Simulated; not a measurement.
# Phonons of FeMo2 in the C11b ordering

The plan: relax FeMo2 in the C11b ordering, check its phonons, and, if the lattice is stable, compute its Eliashberg function and ρ(T).

Method: DFT PBEsol, scalar-relativistic, plane waves, PAW.

The structure was built from a prototype and need not be the compound's stable phase.

## 1. The structure

It takes space group I4/mmm (No. 139, tetragonal). Conventional cell: a = 3.062 Å, b = 3.062 Å, c = 9.187 Å, α = 90.00°, β = 90.00°, γ = 90.00°. Fe has 8 Mo at 2.65 Å nearest. Nearest to Mo lie 4 Fe at 2.65 Å and 4 Mo at 2.65 Å. Farther neighbours are not listed.

## 2. Relaxation

The structure is brought to rest under this functional.

The input, input.yaml:

```yaml
crystal:
  lattice:
    - [3.0623, 0.0, 0.0]
    - [0.0, 3.0623, 0.0]
    - [1.53115, 1.53115, 4.59345]
  atoms:
    - { symbol: Fe, position: [0.0, 0.0, 0.0], spin: 2.37 }
    - { symbol: Mo, position: [0.66666667, 0.66666667, 0.66666667] }
    - { symbol: Mo, position: [0.33333333, 0.33333333, 0.33333333] }
kpoints:
  mp_grid: { grid: [10, 10, 10] }
hamiltonian:
  xc: pbesol
scf:
  occupations: { method: gaussian, width: 0.1 }
output:
  forces: true
  stress: true
  eigenvalues: true
  populations: true
magnetization:
  spin_polarized: true
relax:
  adjacent_minimum: "off"
  f_tol: 0.005
  max_steps: 80
  cell: { stress_tol: 0.05 }
```

Started as:

```sh
$ dft run input.yaml --threads 4 --pin off --max-ram 8192MiB --backend cpu --events-out ev --progress --plain --runs-dir out
```

Numbers of over 12 decimals in the logs are rounded to 6 here.

Log:

```text
Engine: dft, aarch64-unknown-linux-gnu
Pseudopotentials: kind: paw
Pseudopotential: Fe, paw, valence charge 16, recommended cutoff 420 eV (normal), Fe.paw
Pseudopotential: Mo, paw, valence charge 14, recommended cutoff 420 eV (normal), Mo.paw
Functional definition: PBEsol
  exchange = pbesol_x
  correlation = pbesol_c
Crystal: 3 atoms, lattice volume = 43.076 Å³
Basis set: ecut = 420 eV, 859 PW (Γ), exchange–correlation on 48×48×72 points (8 copies of the dense FFT grid, shifted against one another)
Bands: 28, of which v1, the nominal top of the filled ones, is band 22 counted from 1 (21 counted from 0)
Symmetry: 16 space group operations
Space group: I4/mmm (ITA 139), of the structure as read, at distance tolerance 3.5e-5 Å
Magnetic group: BNS 139.531 (UNI 1191), of the structure as read, at distance tolerance 3.5e-5 Å
k-points: 102 of 1000
Non-local potential: Fe, projectors of the file, l = 0: 3, l = 1: 2, l = 2: 3, l = 3: 1
Non-local potential: Mo, projectors of the file, l = 0: 3, l = 1: 2, l = 2: 2, l = 3: 1
PAW form: soft (Blöchl's): semilocal exchange-correlation on the pseudo side does not see the compensation charge
PAW frozen core: Fe, regenerated for the run's functional, and the local potential with it (the file was generated under x = pbe(κ = 0.804, μ = 0.219515), c = pbe(β = 0.066725))
PAW frozen core: Mo, regenerated for the run's functional, and the local potential with it (the file was generated under x = pbe(κ = 0.804, μ = 0.219515), c = pbe(β = 0.066725))
PAW one-centre angular grid: Fe, 590 points (default); XC on 64 Gauss nodes
PAW one-centre angular grid: Mo, 590 points (default); XC on 64 Gauss nodes
Initial density: superposition of atomic densities (chi_scale 0.1, normalization cell)
Starting moments: Σ|m| = 2.37 μB on 1 of 3 sites
Initial wavefunctions: pseudopotential atomic-orbital guess
Functional: x = pbesol(κ = 0.804, μ = 0.123457), c = pbesol(β = 0.046)
SCF iter   1: F=—  HF=-14244.473722 eV  |F-HF|=—  |Δ(HF+E_count)|=         —  Δρ=5.89e-2 (↑5.39e-2 ↓5.89e-2)  dr2=5.74e0  dr2_m=8.18e-2  M=2.144 μB ∫|m|=2.374 μB  β_m=0.30  ethr=3.10e-3  ⟨swp⟩=4.3  Hψ=19434  notcnv=0
Mixer restart at iter 1: flushing history
preconditioner: auto → Kerker (q_TF=auto, 2.738 Å⁻¹)  [metal: Δε(μ)=0.005 eV  Ē_g=4.984 eV  σ=0.100 eV  W_gap=0.03  n_scr=12 (ndim 8)  ℏωp=25.3 eV  f_vac=0.000  D(μ)=2.48/eV (n_scr^D=32)]
spin=Collinear: Kerker preconditioning applied to the charge; magnetization (m = ρ↑ − ρ↓) channel mixes plain (no charge-response kernel on spin).
SCF iter   2: F=—  HF=-14243.554390 eV  |F-HF|=—  |Δ(HF+E_count)|=   9.19e-1  Δρ=4.11e-2 (↑3.77e-2 ↓4.11e-2)  dr2=3.07e0  dr2_m=4.54e-2  M=2.145 μB ∫|m|=2.377 μB  β_m=0.62  ethr=3.10e-3  ⟨swp⟩=2.8  Hψ=10839  notcnv=0  defer=217
SCF iter   3: F=—  HF=-14243.245265 eV  |F-HF|=—  |Δ(HF+E_count)|=   3.09e-1  Δρ=2.21e-2 (↑2.21e-2 ↓1.55e-2)  dr2=3.17e-1  dr2_m=6.39e-3  M=2.144 μB ∫|m|=2.402 μB  β_m=0.52  ethr=3.10e-3  ⟨swp⟩=3.1  Hψ=11328  notcnv=0  defer=217
SCF iter   4: F=—  HF=-14243.166449 eV  |F-HF|=—  |Δ(HF+E_count)|=   7.88e-2  Δρ=5.01e-3 (↑4.65e-3 ↓5.01e-3)  dr2=3.50e-2  dr2_m=7.77e-4  M=2.157 μB ∫|m|=2.416 μB  β_m=0.70  ethr=7.20e-4  ⟨swp⟩=2.2  Hψ=12297  notcnv=0  defer=184
SCF iter   5: F=—  HF=-14243.163731 eV  |F-HF|=—  |Δ(HF+E_count)|=         —  Δρ=1.65e-3 (↑1.65e-3 ↓1.25e-3)  dr2=1.82e-3  dr2_m=6.17e-5  M=2.162 μB ∫|m|=2.423 μB  β_m=0.70  ethr=7.96e-5  ⟨swp⟩=2.2  Hψ=8213  notcnv=0  defer=184
Mixer restart at iter 5: flushing history
SCF iter   6: F=—  HF=-14243.164837 eV  |F-HF|=—  |Δ(HF+E_count)|=   1.11e-3  Δρ=7.57e-4 (↑7.57e-4 ↓5.08e-4)  dr2=1.35e-4  dr2_m=1.16e-4  M=2.170 μB ∫|m|=2.432 μB  β_m=0.68  ethr=4.14e-6  ⟨swp⟩=2.0  Hψ=10708  notcnv=0  defer=184
SCF iter   7: F=—  HF=-14243.164728 eV  |F-HF|=—  |Δ(HF+E_count)|=   1.09e-4  Δρ=1.03e-3 (↑3.79e-4 ↓1.03e-3)  dr2=7.42e-4  dr2_m=5.12e-5  M=2.172 μB ∫|m|=2.436 μB  β_m=0.68  ethr=3.06e-7  ⟨swp⟩=2.0  Hψ=10290  notcnv=0  defer=184
SCF iter   8: F=—  HF=-14243.164868 eV  |F-HF|=—  |Δ(HF+E_count)|=   1.40e-4  Δρ=4.29e-4 (↑4.29e-4 ↓2.03e-4)  dr2=2.44e-5  dr2_m=3.26e-5  M=2.175 μB ∫|m|=2.440 μB  β_m=0.84  ethr=3.06e-7  ⟨swp⟩=2.0  Hψ=10301  notcnv=0  defer=184
SCF iter   9: F=—  HF=-14243.164860 eV  |F-HF|=—  |Δ(HF+E_count)|=   7.36e-6  Δρ=2.35e-4 (↑2.35e-4 ↓5.05e-5)  dr2=1.59e-5  dr2_m=4.37e-6  M=2.175 μB ∫|m|=2.440 μB  β_m=0.92  ethr=5.55e-8  ⟨swp⟩=2.0  Hψ=8624  notcnv=0  defer=184
SCF iter  10: F=—  HF=-14243.164857 eV  |F-HF|=—  |Δ(HF+E_count)|=   3.23e-6  Δρ=5.39e-5 (↑5.39e-5 ↓1.36e-5)  dr2=1.22e-6  dr2_m=1.79e-7  M=2.175 μB ∫|m|=2.440 μB  β_m=0.88  ethr=3.62e-8  ⟨swp⟩=2.0  Hψ=8471  notcnv=0  defer=184
SCF iter  11: F=—  HF=-14243.164857 eV  |F-HF|=—  |Δ(HF+E_count)|=   3.33e-7  Δρ=7.81e-6 (↑1.49e-6 ↓7.81e-6)  dr2=3.44e-8  dr2_m=6.72e-9  M=2.175 μB ∫|m|=2.440 μB  β_m=0.94  ethr=2.78e-9  ⟨swp⟩=2.0  Hψ=10113  notcnv=0  defer=184
SCF iter  12: F=-14243.164857 eV  HF=-14243.164857 eV  |F-HF|=4.98e-8  |Δ(HF+E_count)|=   2.14e-9  Δρ=7.01e-6 (↑2.85e-6 ↓7.01e-6)  dr2=5.21e-8  dr2_m=1.82e-9  M=2.175 μB ∫|m|=2.440 μB  ethr=7.82e-11  ⟨swp⟩=4.9  Hψ=17302  notcnv=0
the search or the solves at the SCF's close seem to have found levels that the self-consistency loop had missed (the run counts 1). By its estimate they hold under 1e-12 electrons; where the run keeps them, the occupations were computed again with them
SCF 1 converged in 12 iterations: F = -14243.164857 eV  dr2 = 5.21e-8
  greatest PAW one-centre occupation: 1.001 electrons in one spin orbital (limit 2), on the Fe atom at site 0 (counted from 0), in its partial waves of l = 1
relax step   1: F+E_penalty+E_count = -14243.16485685 eV  Δ(F+E_penalty+E_count) = +0.000e0 eV  max|allowed force component| = 3.036e-1 eV/Å  Δτ_max = 0.0000 Å  P = -5.041 GPa  Ω = 43.076 Å³  (12 SCF iters, dr2 threshold 1.00e-7 eV, accepted)
Crystal: 3 atoms, lattice volume = 41.456 Å³
Basis set: ecut = 420 eV, 827 PW (Γ), exchange–correlation on 48×48×72 points (8 copies of the dense FFT grid, shifted against one another)
Initial density: handed on by an earlier stage of this run
Starting moments: Σ|m| = 2.37 μB on 1 of 3 sites; this step starts from the density that it was given
Initial wavefunctions: those handed on with the density
iter 1 solved again at ethr=6.32e-5 eV; its pass at ethr=3.10e-3 eV (dr2=2.78e-2 eV) is discarded
SCF iter   1: F=—  HF=-14243.216183 eV  |F-HF|=—  |Δ(HF+E_count)|=         —  Δρ=1.07e-2 (↑1.07e-2 ↓7.08e-3)  dr2=2.85e-2  dr2_m=2.33e-2  M=2.110 μB ∫|m|=2.298 μB  β_m=0.30  ethr=6.32e-5  ⟨swp⟩=1.9  Hψ=32988  notcnv=0
[...]
SCF iter   7: F=—  HF=-14243.219579 eV  |F-HF|=—  |Δ(HF+E_count)|=   5.77e-6  Δρ=3.56e-5 (↑3.56e-5 ↓1.80e-5)  dr2=8.44e-7  dr2_m=3.30e-8  M=2.129 μB ∫|m|=2.315 μB  β_m=0.90  ethr=3.66e-8  ⟨swp⟩=2.0  Hψ=9663  notcnv=0
SCF iter   8: F=—  HF=-14243.219579 eV  |F-HF|=—  |Δ(HF+E_count)|=   4.81e-7  Δρ=5.42e-6 (↑5.42e-6 ↓4.18e-6)  dr2=4.12e-8  dr2_m=1.84e-10  M=2.129 μB ∫|m|=2.315 μB  β_m=0.95  ethr=1.92e-9  ⟨swp⟩=2.0  Hψ=10210  notcnv=0
SCF iter   9: F=-14243.219579 eV  HF=-14243.219579 eV  |F-HF|=5.41e-8  |Δ(HF+E_count)|=   4.39e-8  Δρ=6.68e-6 (↑4.07e-6 ↓6.68e-6)  dr2=5.74e-8  dr2_m=6.99e-10  M=2.129 μB ∫|m|=2.315 μB  ethr=9.36e-11  ⟨swp⟩=2.5  Hψ=20006  notcnv=0
SCF 3 converged in 9 iterations: F = -14243.219579 eV  dr2 = 5.74e-8
relax step   3: F+E_penalty+E_count = -14243.21957911 eV  Δ(F+E_penalty+E_count) = -8.053e-3 eV  max|allowed force component| = 4.732e-3 eV/Å  Δτ_max = 0.0004 Å  P = -0.684 GPa  Ω = 42.127 Å³  energy of the carried Pulay correction = +2.668e-4 eV  (9 SCF iters, dr2 threshold 3.00e-7 eV, accepted)
[...]
relax step   4: F+E_penalty+E_count = -14243.21986275 eV  Δ(F+E_penalty+E_count) = -2.836e-4 eV  max|allowed force component| = 6.684e-3 eV/Å  Δτ_max = 0.0001 Å  P = -0.024 GPa  Ω = 42.014 Å³  energy of the carried Pulay correction = +2.989e-4 eV  (8 SCF iters, dr2 threshold 3.00e-7 eV, accepted)
[...]
relax step   5: F+E_penalty+E_count = -14243.21986751 eV  Δ(F+E_penalty+E_count) = -4.760e-6 eV  max|allowed force component| = 3.583e-3 eV/Å  Δτ_max = 0.0003 Å  P = +0.002 GPa  Ω = 42.009 Å³  energy of the carried Pulay correction = +3.005e-4 eV  (7 SCF iters, dr2 threshold 2.79e-9 eV, accepted)
Initial wavefunctions: pseudopotential atomic-orbital guess (no wavefunctions were taken with the density)
iter 1 solved again at ethr=3.30e-8 eV; its pass at ethr=3.10e-3 eV (dr2=1.45e-5 eV) is discarded
SCF iter   1: F=—  HF=-14243.219587 eV  |F-HF|=—  |Δ(HF+E_count)|=         —  Δρ=1.72e-4 (↑1.72e-4 ↓1.05e-4)  dr2=8.16e-7  dr2_m=7.07e-7  M=2.123 μB ∫|m|=2.306 μB  β_m=0.65  ethr=3.30e-8  ⟨swp⟩=3.1  Hψ=36387  notcnv=0
spin=Collinear: Kerker preconditioning applied to the charge; magnetization (m = ρ↑ − ρ↓) channel mixes plain (no charge-response kernel on spin).
SCF iter   2: F=—  HF=-14243.219602 eV  |F-HF|=—  |Δ(HF+E_count)|=   1.46e-5  Δρ=6.17e-5 (↑6.17e-5 ↓3.79e-5)  dr2=1.36e-7  dr2_m=8.86e-8  M=2.123 μB ∫|m|=2.306 μB  β_m=0.65  ethr=1.86e-9  ⟨swp⟩=1.2  Hψ=5995  notcnv=0
SCF iter   3: F=—  HF=-14243.219604 eV  |F-HF|=—  |Δ(HF+E_count)|=   2.34e-6  Δρ=9.06e-6 (↑9.06e-6 ↓3.79e-6)  dr2=3.08e-8  dr2_m=3.57e-9  M=2.123 μB ∫|m|=2.306 μB  β_m=0.52  ethr=3.10e-10  ⟨swp⟩=2.0  Hψ=8721  notcnv=0
SCF iter   4: F=—  HF=-14243.219604 eV  |F-HF|=—  |Δ(HF+E_count)|=  3.38e-10  Δρ=1.45e-6 (↑1.19e-6 ↓1.45e-6)  dr2=1.23e-9  dr2_m=2.52e-11  M=2.123 μB ∫|m|=2.306 μB  β_m=0.76  ethr=7.00e-11  ⟨swp⟩=2.0  Hψ=9617  notcnv=0
SCF iter   5: F=—  HF=-14243.219604 eV  |F-HF|=—  |Δ(HF+E_count)|=   3.22e-8  Δρ=1.19e-6 (↑2.15e-7 ↓1.19e-6)  dr2=7.93e-10  dr2_m=1.34e-10  M=2.123 μB ∫|m|=2.306 μB  β_m=0.88  ethr=2.80e-12  ⟨swp⟩=2.0  Hψ=10227  notcnv=0
SCF iter   6: F=—  HF=-14243.219604 eV  |F-HF|=—  |Δ(HF+E_count)|=   1.23e-9  Δρ=6.07e-7 (↑3.55e-7 ↓6.07e-7)  dr2=1.52e-10  dr2_m=7.30e-11  M=2.123 μB ∫|m|=2.306 μB  β_m=0.94  ethr=1.80e-12  ⟨swp⟩=2.0  Hψ=8191  notcnv=0
SCF iter   7: F=—  HF=-14243.219604 eV  |F-HF|=—  |Δ(HF+E_count)|=  2.87e-10  Δρ=2.59e-7 (↑2.59e-7 ↓1.71e-7)  dr2=6.33e-11  dr2_m=9.71e-13  M=2.123 μB ∫|m|=2.306 μB  β_m=0.93  ethr=1.00e-12  ⟨swp⟩=2.0  Hψ=8784  notcnv=0
SCF iter   8: F=—  HF=-14243.219604 eV  |F-HF|=—  |Δ(HF+E_count)|=  1.27e-11  Δρ=4.72e-8 (↑4.72e-8 ↓1.45e-8)  dr2=7.39e-13  dr2_m=1.83e-13  M=2.123 μB ∫|m|=2.306 μB  β_m=0.93  ethr=1.00e-12  ⟨swp⟩=1.9  Hψ=6572  notcnv=0
SCF iter   9: F=-14243.219604 eV  HF=-14243.219604 eV  |F-HF|=0.00e0  |Δ(HF+E_count)|=  1.82e-12  Δρ=1.38e-8 (↑7.19e-9 ↓1.38e-8)  dr2=1.86e-13  dr2_m=6.59e-15  M=2.123 μB ∫|m|=2.306 μB  ethr=1.00e-12  ⟨swp⟩=3.1  Hψ=18810  notcnv=0
SCF 6 converged in 9 iterations: F = -14243.219604 eV  dr2 = 1.86e-13
relax step   6: F+E_penalty+E_count = -14243.21960421 eV  Δ(F+E_penalty+E_count) = +2.633e-4 eV  max|allowed force component| = 3.718e-3 eV/Å  Δτ_max = 0.0000 Å  P = +0.004 GPa  Ω = 42.009 Å³  stress off target by 6.03e-3 GPa  SCF on the basis re-selected at this cell (its energy is not comparable with the rows above)  (9 SCF iters)
basis re-selected at this cell: Δ(F+E_penalty+E_count) = +2.633e-4 eV, ΔP = +0.003 GPa vs the last step (what re-selecting the basis moved, of the pressure what is left beyond the Pulay correction that the steps carried, after the strain that the cell walked since its last selection, with what the two solves' SCF thresholds leave and, on support functions, any second-order correction that the steps lacked; it is no m [...]
SCF converged after 9 iterations
Magnetization: 2.1230 μB (23.0615 up, 20.9385 down)
Absolute magnetization: 2.3073 μB (∫|ρ↑−ρ↓|, with the PAW one-centre terms)
Spin contamination: 0.1860 ħ² per cell (⟨S²⟩ above its minimum at these occupations)
Per-site moments (μB) at R_I (Å): [(2.058597, 1.080719), (0.043550, 1.080719), (0.043550, 1.080719)]
Free energy (F): -14243.219604 eV
Harris-Foulkes:  -14243.219604 eV  (|F-HF|=0.00e0)
Internal energy: -14243.204735 eV  (E = F + TS)
E sigma→0 (E₀):  -14243.212170 eV
Entropy (-TS):   -0.014869 eV (-4.956 meV/atom)
Fermi energy:    20.580955 eV
--- Per-component energies (eV) ---
  E_band       = -300.978594
  E_kinetic    = 1235.401930
  E_local      = -3765.314071  (includes V_loc(G=0)·N_el)
  E_nonlocal   = 508.943886
  E_hartree    = 1458.690763
  E_xc         = -482.765791
  E_vxc        = -609.491093  (∫ρ·V_xc dr)
  E_paw        = -7622.583423  (= ΣΔE_a)
  E_vpaw       = -587.901617  (= ΣTr[D̂ρ^β])
  E_aug_tail   = 0.000867  (compensation charges beyond the density's cutoff)
  E_ewald      = -5576.176696
  E_core_change = 0.597800  (= ΣΔE_core)
  E_smearing   = -0.014869  (= −TS)
  E_closure    = 0.000000  (closes the sum)
  Σ components = -14243.219604   (vs F -14243.219604, Δ=0.00e0)
--- Forces (eV/Å), atoms counted from 1 ---
  atom   1  Fe     0.00000000    -0.00000000     0.00000000
  atom   2  Mo     0.00000000     0.00000000     0.00371807
  atom   3  Mo    -0.00000000    -0.00000000    -0.00371807
  max |Σ_I F_I| component: 4.34e-19 eV/Å
--- Stress (GPa, compression-positive) ---
        0.006032      -0.000000      -0.000000
       -0.000000       0.006032       0.000000
       -0.000000       0.000000       0.001112
  P = ⅓ Tr σ = 0.0044 GPa (0.044 kbar)
--- Band table (eV; the first three rows and the last of 204) ---
  k-point 0 ↑: bands = [... 18 lower, 18.4535, 18.4535, 20.4674, 20.4674, 20.6934, 21.2026, 21.2335, 21.2335, ... 2 higher]
  k-point 1 ↑: bands = [... 18 lower, 18.4376, 18.4376, 20.2042, 20.2042, 20.6623, 21.1339, 21.2013, 21.5952, ... 2 higher]
  k-point 2 ↑: bands = [... 18 lower, 18.3964, 18.3964, 19.8375, 19.8375, 20.5694, 20.9606, 21.0181, 22.2415, ... 2 higher]
  k-point 101 ↓: bands = [... 18 lower, 18.5371, 20.2537, 20.8904, 21.4914, 21.6056, 22.0539, 23.4209, 23.5172, ... 2 higher]
--- Relaxed structure (5 steps of the walk, 5 accepted, 1 SCFs on fresh bases) ---
  F+E_penalty+E_count = -14243.21960421 eV   max|allowed force component| = 3.718e-3 eV/Å   (the final SCF, on the basis selected at the relaxed cell)
  cell:  # Å, volume = 42.0087 Å³
    - [3.081047, 0, 0]
    - [0, 3.081047, 0]
    - [1.540524, 1.540524, 4.425293]
  atoms:
    - { symbol: Fe, position: [0, 0, 0] }
    - { symbol: Mo, position: [0.664418, 0.664418, 0.671165] }
    - { symbol: Mo, position: [0.335582, 0.335582, 0.328835] }
--- Löwdin populations: 3 sites ---
  site symbol       q [e]    m [muB]
     0     Fe     15.5948     2.0665
     1     Mo     14.0426     0.0411
     2     Mo     14.0426     0.0411
  spilling = 0.007272 (of n_electrons = 44.000000)
```

Wall time 23 s (4 threads of Arm Neoverse V2, shared host); peak memory 0.5 GiB.

Relaxation path:

```
step  energy less that of the first step (eV)  largest force component (eV/Å)  pressure (GPa)  volume (Å³)
   1                                   0.0000                          0.3036           -5.04        43.08
   2                                  -0.0467                          0.0468            3.49        41.46
   3                                  -0.0547                          0.0047           -0.68        42.13
   4                                  -0.0550                          0.0067           -0.02        42.01
   5                                  -0.0550                          0.0036            0.00        42.01
  6*                                  -0.0547                          0.0037            0.00        42.01
```

Relaxation steps marked * repeat the geometry before them on a plane-wave basis chosen anew for their cell, so energy and pressure can jump there.

The run keeps the 16 symmetry operations that it works with, so distortions that break them were not tested.

```
conventional cell, symmetrised  before  after  change
                         a (Å)   3.062  3.081  +0.6 %
                         b (Å)   3.062  3.081  +0.6 %
                         c (Å)   9.187  8.851  -3.7 %
              volume (Å³/atom)   14.36  14.00  -2.5 %
```

The atoms that moved most (Å, as changes of fractional coordinates times the final cell):

```
atom     dx     dy      dz  length
 Mo3  0.000  0.000  -0.020   0.020
 Mo2  0.000  0.000   0.020   0.020
```

Final coordinates:

```xyz
3
Lattice="3.0810 0.0000 0.0000 0.0000 3.0810 0.0000 1.5405 1.5405 4.4253" Properties=species:S:1:pos:R:3 pbc="T T T"
Fe    0.0000    0.0000    0.0000
Mo    3.0810    3.0810    2.9701
Mo    1.5405    1.5405    1.4552
```

This step gave:

```yaml
magnetization: 2.123 μB
absolute_magnetization: 2.307 μB
site_moments: 2.059, 0.04355, 0.04355 μB
pressure: 0.004392 GPa
volume_per_atom: 14.00 Å³
metallic_on_mesh: yes
gap_on_the_k_mesh: 0 eV
```

The largest force is now 0.0037 eV/Å and the largest stress component 0.0060 GPa.

[end of part 1 of 3]

[Logs are printed without paths, hosts, clocks, repeated set-up lines and the standing remarks that a program may print on its own settings, such as how far it seeks lower states.]

[Hosts, paths, dates, database ids (printed as entryN), source tags and the programs' standing remarks are cut or masked in the printed files.]
